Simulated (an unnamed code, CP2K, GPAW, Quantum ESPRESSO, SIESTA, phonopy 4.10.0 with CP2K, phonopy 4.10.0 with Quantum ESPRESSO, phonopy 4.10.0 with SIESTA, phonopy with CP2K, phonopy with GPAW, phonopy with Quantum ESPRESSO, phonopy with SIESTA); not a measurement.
# InBS3 (Pm-3m): frozen phonons in the unit cell

Is this structure of InBS3 (Pm-3m) stable at the zone centre, and do the programs agree?

Program: Quantum ESPRESSO 7.5. Level of theory: DFT PBEsol, plane waves, GBRV ultrasoft pseudopotentials (first level). Results are calculated unless marked as measured.

Most raw output is cut from this account.

The structure was built from a prototype and need not be the compound's stable phase.

**1. The starting structure**

It takes space group Pm-3m (No. 221, cubic). The conventional cell has a = 4.093 Å, b = 4.093 Å, c = 4.093 Å, α = 90.00°, β = 90.00°, γ = 90.00°. In has 12 S at 2.89 Å nearest. Nearest to B lie 6 S at 2.05 Å. Nearest to S lie 2 B at 2.05 Å and 4 In at 2.89 Å. Farther neighbours and most contacts between anions are not listed.

As a file:

```cif
data_structure
_symmetry_space_group_name_H-M 'Pm-3m'
_symmetry_Int_Tables_number 221
_cell_length_a 4.0934
_cell_length_b 4.0934
_cell_length_c 4.0934
_cell_angle_alpha 90.000
_cell_angle_beta 90.000
_cell_angle_gamma 90.000
_cell_volume 68.59
loop_
_atom_site_label
_atom_site_type_symbol
_atom_site_symmetry_multiplicity
_atom_site_Wyckoff_symbol
_atom_site_fract_x
_atom_site_fract_y
_atom_site_fract_z
_atom_site_occupancy
In1 In 1 a 0.00000 0.00000 0.00000 1
B1 B 1 b 0.50000 0.50000 0.50000 1
S1 S 3 c 0.50000 0.50000 0.00000 1
```

**2. A first look**

A cheap run with smearing and empty bands tells whether the crystal has a gap, which sets the smearing width and the k meshes later on.

This step: DFT PBEsol, scalar-relativistic, plane waves, PAW; PAW set soft_1 (unnamed code).

input.yaml reads:

```yaml
crystal:
  lattice:
    - [4.0934, 0.0, 0.0]
    - [0.0, 4.0934, 0.0]
    - [0.0, 0.0, 4.0934]
  atoms:
    - { symbol: In, position: [0.0, 0.0, 0.0] }
    - { symbol: B, position: [0.5, 0.5, 0.5] }
    - { symbol: S, position: [0.5, 0.5, 0.0] }
    - { symbol: S, position: [0.5, 0.0, 0.5] }
    - { symbol: S, position: [0.0, 0.5, 0.5] }
kpoints:
  mp_grid: { grid: [4, 4, 4] }
hamiltonian:
  xc: pbesol
  pseudopotentials: { kind: paw, paw: { folder: soft_1 }, xc_functional: pbe }
scf:
  occupations: { method: gaussian, width: 0.1 }
output:
  forces: true
  stress: true
  eigenvalues: true
```

Started as:

```sh
$ dft run input.yaml --threads 4 --pin off --max-ram 9216MiB --backend cpu --events-out ev --progress --plain --runs-dir out
```

The job ended after 0.99 s (4 threads of Arm Neoverse V2, shared host; peak memory 0.31 GiB).

Worked out from the results:

* pressure: 14.09 GPa
* volume per atom: 13.72 Å³
* gap on the k-mesh: 0 eV

No gap opens on this mesh, so smearing is kept; the start stands at 14 GPa.

**3. The level's own cell, Quantum ESPRESSO PBEsol**

A level has its own equilibrium cell, which is sought here; levels that aren't relaxed below take the first one's cell. Plane waves with GBRV ultrasoft potentials: the basis doesn't move with the atoms and converges with the cutoff.

This step: DFT PBEsol, plane waves, GBRV ultrasoft pseudopotentials (Quantum ESPRESSO 7.5).

relax.py reads:

```python
import os
import numpy as np
from ase.io import read, write
from ase.calculators.espresso import Espresso, EspressoProfile
from ase.constraints import FixSymmetry
from ase.optimize import BFGS
from ase.filters import FrechetCellFilter

def calculator(label):
    return Espresso(profile=EspressoProfile(command='mpirun -n 4 pw.x -nk 4', pseudo_dir=os.path.abspath('pseudo')), directory=label,
                    pseudopotentials={'In': 'In.upf', 'B': 'B.upf', 'S': 'S.upf'}, kpts=(10, 10, 10),
                    input_data=dict(ecutwfc=54.0, ecutrho=324.0, occupations='smearing', smearing='fd', degauss=0.00735, conv_thr=1e-10,
                                    mixing_beta=0.7, electron_maxstep=200, tprnfor=True, tstress=True, disk_io='none'))

atoms = read('POSCAR')
atoms.set_constraint(FixSymmetry(atoms, symprec=1e-3))
atoms.calc = calculator('relax')
opt = BFGS(FrechetCellFilter(atoms), trajectory='relax.traj')
if not opt.run(fmax=0.002, steps=80):
    raise RuntimeError('relaxation not converged')
print('cell', atoms.cell.cellpar().round(4), 'volume per atom', round(atoms.get_volume() / len(atoms), 4))
```

POSCAR reads:

```
In B  S 
 1.0000000000000000
     4.0933999999999999    0.0000000000000000    0.0000000000000000
     0.0000000000000000    4.0933999999999999    0.0000000000000000
     0.0000000000000000    0.0000000000000000    4.0933999999999999
 In  B   S  
   1   1   3
Direct
  0.0000000000000000  0.0000000000000000  0.0000000000000000
  0.5000000000000000  0.5000000000000000  0.5000000000000000
  0.5000000000000000  0.5000000000000000  0.0000000000000000
  0.5000000000000000  0.0000000000000000  0.5000000000000000
  0.0000000000000000  0.5000000000000000  0.5000000000000000
```

Started as:

```sh
$ python relax.py
```

The steps of the relaxation:

```csv
step,energy less that of the first step (eV),volume (Å³)
1,0.0000,68.59
2,-0.0505,69.25
3,-0.2817,75.43
4,-0.2847,76.19
5,-0.2847,76.29
```

```csv
"conventional cell, symmetrised",before,after,change
a (Å),4.093,4.241,+3.6 %
b (Å),4.093,4.241,+3.6 %
c (Å),4.093,4.241,+3.6 %
volume (Å³/atom),13.72,15.26,+11.2 %
```

The relaxed structure:

```
CELL_PARAMETERS angstrom
4.24112 0.00000 0.00000
0.00000 4.24112 0.00000
0.00000 0.00000 4.24112
ATOMIC_POSITIONS crystal
In 0.00000 0.00000 0.00000
B 0.50000 0.50000 0.50000
S 0.50000 0.50000 0.00000
S 0.50000 0.00000 0.50000
S 0.00000 0.50000 0.50000
```

Numbers from this step:

| Item | Value |
| --- | --- |
| volume per atom | 15.26 Å³ |

The cutoff is raised for this step, since the stress converges more slowly than the forces and a low one would shrink the cell.

**4. Displaced cells, Quantum ESPRESSO PBEsol (own cell)**

At the zone centre all cells move alike, so single atoms of the unit cell are moved, by 0.03 Å along the few directions that symmetry leaves unlike.

forces.py reads:

```python
import os
import numpy as np
from ase.io import read, write
from ase.calculators.espresso import Espresso, EspressoProfile
from glob import glob

def calculator(label):
    return Espresso(profile=EspressoProfile(command='mpirun -n 4 pw.x -nk 4', pseudo_dir=os.path.abspath('pseudo')), directory=label,
                    pseudopotentials={'In': 'In.upf', 'B': 'B.upf', 'S': 'S.upf'}, kpts=(10, 10, 10),
                    input_data=dict(ecutwfc=40.0, ecutrho=240.0, occupations='smearing', smearing='fd', degauss=0.00735, conv_thr=1e-10,
                                    mixing_beta=0.7, electron_maxstep=200, tprnfor=True, tstress=False, disk_io='none'))

forces = []
for name in sorted(glob('POSCAR-*')):
    atoms = read(name, format='vasp')
    atoms.calc = calculator(name.replace('POSCAR', 'disp'))
    forces.append(atoms.get_forces())
    print(name, 'energy', round(atoms.get_potential_energy(), 6), 'eV  largest force', round(float(abs(forces[-1]).max()), 5), 'eV/A', flush=True)
np.save('forces.npy', np.array(forces))
```

POSCAR reads:

```
In B  S 
 1.0000000000000000
     4.2411209999999979    0.0000000000000000    0.0000000000000000
     0.0000000000000000    4.2411209999999979    0.0000000000000000
     0.0000000000000000    0.0000000000000000    4.2411209999999979
 In  B   S  
   1   1   3
Direct
  0.0000000000000000  0.0000000000000000  0.0000000000000000
  0.5000000000000000  0.5000000000000000  0.5000000000000000
  0.5000000000000000  0.5000000000000000  0.0000000000000000
  0.5000000000000000  0.0000000000000000  0.5000000000000000
  0.0000000000000000  0.5000000000000000  0.5000000000000000
```

displace.py reads:

```python
import phonopy
from phonopy.interface.calculator import read_crystal_structure, write_supercells_with_displacements

cell, info = read_crystal_structure('POSCAR', interface_mode='vasp')
ph = phonopy.Phonopy(cell, supercell_matrix=[1, 1, 1], primitive_matrix='P')
ph.generate_displacements(distance=0.03)
write_supercells_with_displacements('vasp', ph.supercell, ph.supercells_with_displacements)
ph.save('phonopy_disp.yaml')
print(len(ph.supercells_with_displacements), 'displaced supercells of', len(ph.supercell), 'atoms')
```

Started as:

```sh
$ python displace.py
$ python forces.py
```

The largest force components lie between 0.022 and 0.17 eV/Å. The forces are taken at 40 Ry, well under the cutoff of the relaxation, so they carry a larger basis error.

**5. Force constants by phonopy, Quantum ESPRESSO PBEsol (own cell)**

Forces over shifts give the constants, symmetry fills in the rest, and the drift of the forces is removed so that the acoustic modes vanish at Γ.

phonons.py reads:

```python
import numpy as np
import phonopy

ph = phonopy.load('phonopy_disp.yaml', produce_fc=False, is_nac=False)
f = np.load('forces.npy')
ph.forces = f - f.mean(axis=1, keepdims=True)
ph.produce_force_constants()
ph.symmetrize_force_constants()
ph.run_qpoints([[0, 0, 0]])
print('THz', np.round(ph.qpoints.frequencies[0], 3))
ph.set_irreps([0, 0, 0], degeneracy_tolerance=0.05)
ph.show_irreps()
```

Started as:

```sh
$ python phonons.py
```

Worked out from the results:

```
highest optical zone-centre mode (no LO-TO term) : 263.9 cm⁻¹
lowest optical zone-centre mode                  : -415.9 cm⁻¹
```

No LO-TO term; unit eigenvectors of the mass-weighted matrix. Modes at Γ, with each element's share of the kinetic energy (negative means imaginary):

```csv
mode,frequency (cm⁻¹),symmetry,In %,B %,S %
1,-415.9,T1u,0,85,15
2,-415.9,T1u,0,85,15
3,-415.9,T1u,0,85,15
4,0.0,T1u,52,5,43
5,0.0,T1u,52,5,43
6,0.0,T1u,52,5,43
7,60.7,T1u,48,7,45
8,60.7,T1u,48,7,45
9,60.7,T1u,48,7,45
10,64.6,T2u,0,0,100
11,64.6,T2u,0,0,100
12,64.6,T2u,0,0,100
13,263.9,T1u,0,3,97
14,263.9,T1u,0,3,97
15,263.9,T1u,0,3,97
```

Displacements in mode 2 (-415.9 cm⁻¹), the largest set to 1:
```
In1  0.00  0.00  0.01
B2   0.00 -0.02  1.00
S3   0.00  0.00 -0.23
S4   0.00  0.01 -0.07
S5   0.00  0.00 -0.07
```

Displacements in mode 11 (64.6 cm⁻¹), the largest set to 1:
```
In1  0.00  0.00  0.00
B2   0.00  0.00  0.00
S3  -0.08 -0.23  0.00
S4   0.08  0.00 -1.00
S5   0.00  0.23  1.00
```

The lowest optical mode at Γ is imaginary, 416i cm⁻¹.

**6. Forces on displaced atoms, SIESTA PBEsol TZP**

Strictly confined atomic orbitals (TZP) keep the basis small; forces then carry an error of the basis and a ripple from the real-space grid.

This step: DFT PBEsol, numerical atomic orbitals (TZP), PseudoDojo norm-conserving pseudopotentials converted to PSML (SIESTA 5.4.2).

forces.py reads:

```python
import os
import numpy as np
from ase.io import read, write
from ase.units import Rydberg
from ase.calculators.siesta import Siesta
from ase.calculators.siesta.parameters import Species
from glob import glob

def calculator(label):
    return Siesta(label='siesta', directory=label, command='mpirun -n 4 siesta < PREFIX.fdf > PREFIX.out', xc='PBEsol', basis_set='TZP',
                  energy_shift=0.02 * Rydberg, mesh_cutoff=800 * Rydberg, spin='non-polarized', pseudo_path=os.path.abspath('pseudo'), symlink_pseudos=True,
                  species=[Species(symbol=e, basis_set='TZP', pseudopotential=e + '.psml') for e in ['In', 'B', 'S']],
                  fdf_arguments={'kgrid.MonkhorstPack': ['8 0 0 0.0', '0 8 0 0.0', '0 0 8 0.0'], 'SCF.DM.Tolerance': 1e-6, 'MaxSCFIterations': 200, 'SCF.MustConverge': True,
                                 'ElectronicTemperature': '0.1 eV', 'SCF.Mixer.Weight': 0.2, 'SCF.Mixer.History': 8, 'Diag.ParallelOverK': True,
                                 'Grid.CellSampling': ['0.5 0.5 0.0', '0.5 0.0 0.5', '0.0 0.5 0.5']})

forces = []
for name in sorted(glob('POSCAR-*')):
    atoms = read(name, format='vasp')
    atoms.calc = calculator(name.replace('POSCAR', 'disp'))
    forces.append(atoms.get_forces())
    print(name, 'energy', round(atoms.get_potential_energy(), 6), 'eV  largest force', round(float(abs(forces[-1]).max()), 5), 'eV/A', flush=True)
np.save('forces.npy', np.array(forces))
```

POSCAR is that of step 4.

displace.py is that of step 4.

Started as:

```sh
$ python displace.py
$ python forces.py
```

Numbers from this step:

```yaml
net_force_left_over_by_displaced_cell: 6.00e-5, 9.00e-5, 2.90e-4 eV/Å
```

The largest force components lie between 0.031 and 0.14 eV/Å.

**7. From forces to phonons, SIESTA PBEsol TZP**

phonons.py is that of step 5.

Started as:

```sh
$ python phonons.py
```

Numbers from this step:

```
highest optical zone-centre mode (no LO-TO term) : 259.0 cm⁻¹
lowest optical zone-centre mode                  : -379.1 cm⁻¹
```

No LO-TO term; unit eigenvectors of the mass-weighted matrix. The modes at Γ (shares of kinetic energy by element, %) (negative means imaginary):

```csv
mode,frequency (cm⁻¹),symmetry,In %,B %,S %
1,-379.1,T1u,0,85,14
2,-379.1,T1u,0,85,14
3,-379.1,T1u,0,85,14
4,-31.4,T2u,0,0,100
5,-31.4,T2u,0,0,100
6,-31.4,T2u,0,0,100
7,0.0,T1u,52,5,43
8,0.0,T1u,52,5,43
9,0.0,T1u,52,5,43
10,70.5,T1u,48,7,45
11,70.5,T1u,48,7,45
12,70.5,T1u,48,7,45
13,259.0,T1u,0,2,97
14,259.0,T1u,0,2,97
15,259.0,T1u,0,2,97
```

Displacements in mode 2 (-379.1 cm⁻¹), the largest set to 1:
```
In1  0.00  0.00  0.01
B2   0.00 -0.15  1.00
S3   0.00  0.01 -0.21
S4   0.00  0.03 -0.08
S5   0.00  0.01 -0.08
```

Displacements in mode 15 (259.0 cm⁻¹), the largest set to 1:
```
In1  0.00  0.01  0.03
B2   0.00  0.07  0.35
S3   0.00 -0.12  1.00
S4   0.00  0.20 -0.61
S5   0.00 -0.12 -0.61
```

The highest optical mode goes from 264 cm⁻¹ in the first level to 259 cm⁻¹ in the same cell.

**8. The two compared: Quantum ESPRESSO PBEsol GBRV ultrasoft 40 (own cell) and SIESTA PBEsol TZP**

Both runs label their modes, so like is set beside like.

Worked out from the results:

```
root-mean-square difference : 51.68 cm⁻¹
largest difference          : 95.95 cm⁻¹
```

Optical modes, paired by symmetry label. Frequencies side by side, by row:

```csv
q (reciprocal lattice),mode,Quantum ESPRESSO PBEsol GBRV ultrasoft 40 (own cell) (cm⁻¹),SIESTA PBEsol TZP (cm⁻¹)
0 0 0,1,-415.9,-379.1
0 0 0,2,-415.9,-379.1
0 0 0,3,-415.9,-379.1
0 0 0,7,60.69,70.45
0 0 0,8,60.69,70.45
0 0 0,9,60.69,70.45
0 0 0,10,64.59,-31.36
0 0 0,11,64.59,-31.36
0 0 0,12,64.59,-31.36
0 0 0,13,263.9,259
0 0 0,14,263.9,259
0 0 0,15,263.9,259
```

The largest difference on the solved modes is 96.0 cm⁻¹, 23 % of the first level's largest frequency in size, on a mode that goes from 65 to 31i cm⁻¹.

**9. Displaced cells, CP2K PBEsol DZVP-MOLOPT-SR-GTH**

Gaussian orbitals (DZVP-MOLOPT-SR-GTH) carry the states and a plane-wave grid the density; both limit the forces.

This step: DFT PBEsol, Gaussian and plane waves, DZVP-MOLOPT-SR-GTH basis, GTH pseudopotentials (CP2K 2026.2).

forces.py reads:

```python
import os
import numpy as np
from ase.io import read, write
from ase.units import Rydberg
from ase.calculators.cp2k import CP2K
from glob import glob

INP = '''&FORCE_EVAL
 &DFT
  &XC
   &XC_FUNCTIONAL 
    &PBE
     PARAMETRIZATION PBESOL
    &END
   &END
  &END
  &MGRID
   REL_CUTOFF 60
  &END
  &QS
   EPS_DEFAULT 1E-12
  &END
  &KPOINTS
   SCHEME MONKHORST-PACK 8 8 8
   GAMMA_CENTERED T
  &END
  &SCF
   EPS_SCF 2E-8
   SCF_GUESS ATOMIC
   ADDED_MOS 10
   &DIAGONALIZATION
   &END
   &MIXING
    METHOD BROYDEN_MIXING
    ALPHA 0.2
    NBUFFER 10
   &END
   &SMEAR
    METHOD FERMI_DIRAC
    ELECTRONIC_TEMPERATURE 1160
   &END
  &END
 &END
&END'''

def calculator(label):
    return CP2K(command='mpirun -n 4 cp2k.psmp -s', label=label, xc=None, basis_set='DZVP-MOLOPT-SR-GTH', basis_set_file='BASIS_MOLOPT',
                potential_file='GTH_POTENTIALS', pseudo_potential='GTH-PBE', cutoff=800 * Rydberg, max_scf=200,
                stress_tensor=False, print_level='MEDIUM', inp=INP)

forces = []
for name in sorted(glob('POSCAR-*')):
    atoms = read(name, format='vasp')
    atoms.calc = calculator(name.replace('POSCAR', 'disp'))
    forces.append(atoms.get_forces())
    print(name, 'energy', round(atoms.get_potential_energy(), 6), 'eV  largest force', round(float(abs(forces[-1]).max()), 5), 'eV/A', flush=True)
    atoms.calc.close()
np.save('forces.npy', np.array(forces))
```

POSCAR is that of step 6.

displace.py is that of step 6.

Started as:

```sh
$ python displace.py
$ python forces.py
```

Worked out from the results:

| Property | Result |
| --- | --- |
| net force left over, by displaced cell | 5.00e-5, 1.00e-5, 0 eV/Å |

The largest force components lie between 0.026 and 0.16 eV/Å.

**10. From forces to phonons, CP2K PBEsol DZVP-MOLOPT-SR-GTH**

phonons.py is that of step 7.

Started as:

```sh
$ python phonons.py
```

Worked out from the results:

```
highest optical zone-centre mode (no LO-TO term) : 266.4 cm⁻¹
lowest optical zone-centre mode                  : -401.3 cm⁻¹
```

No LO-TO term; unit eigenvectors of the mass-weighted matrix. The modes at Γ (shares of kinetic energy by element, %) (negative means imaginary):

```csv
mode,frequency (cm⁻¹),symmetry,In %,B %,S %
1,-401.3,T1u,0,84,15
2,-401.3,T1u,0,84,15
3,-401.3,T1u,0,84,15
4,-49.1,T2u,0,0,100
5,-49.1,T2u,0,0,100
6,-49.1,T2u,0,0,100
7,0.0,T1u,52,5,43
8,0.0,T1u,52,5,43
9,0.0,T1u,52,5,43
10,66.1,T1u,48,7,44
11,66.1,T1u,48,7,44
12,66.1,T1u,48,7,44
13,266.4,T1u,0,3,97
14,266.4,T1u,0,3,97
15,266.4,T1u,0,3,97
```

The highest optical mode goes from 263.9 cm⁻¹ in the first level to 266.4 cm⁻¹ in the same cell.

**11. Side by side: Quantum ESPRESSO PBEsol GBRV ultrasoft 40 (own cell) and CP2K PBEsol DZVP-MOLOPT-SR-GTH 800**

Worked out from the results:

```yaml
root_mean_square_difference: 57.39 cm⁻¹
largest_difference: 113.7 cm⁻¹
```

Optical modes, paired by symmetry label. Frequencies side by side, by row:

```csv
q (reciprocal lattice),mode,Quantum ESPRESSO PBEsol GBRV ultrasoft 40 (own cell) (cm⁻¹),CP2K PBEsol DZVP-MOLOPT-SR-GTH 800 (cm⁻¹)
0 0 0,1,-415.9,-401.3
0 0 0,2,-415.9,-401.3
0 0 0,3,-415.9,-401.3
0 0 0,7,60.69,66.11
0 0 0,8,60.69,66.11
0 0 0,9,60.69,66.11
0 0 0,10,64.59,-49.09
0 0 0,11,64.59,-49.09
0 0 0,12,64.59,-49.09
0 0 0,13,263.9,266.4
0 0 0,14,263.9,266.4
0 0 0,15,263.9,266.4
```

The largest difference on the solved modes is 113.7 cm⁻¹, 27 % of the first level's largest frequency in size, on a mode that goes from 65 to 49i cm⁻¹.

[end of part 1 of 2]

[Host names and launcher messages were left out of these logs when they were recorded.]

[Logs are printed without paths, hosts, clocks, repeated set-up lines and the standing remarks that a program may print on its own settings, such as how far it seeks lower states.]

[Hosts, paths, dates, database ids (printed as entryN), source tags and the programs' standing remarks are cut or masked in the printed files.]
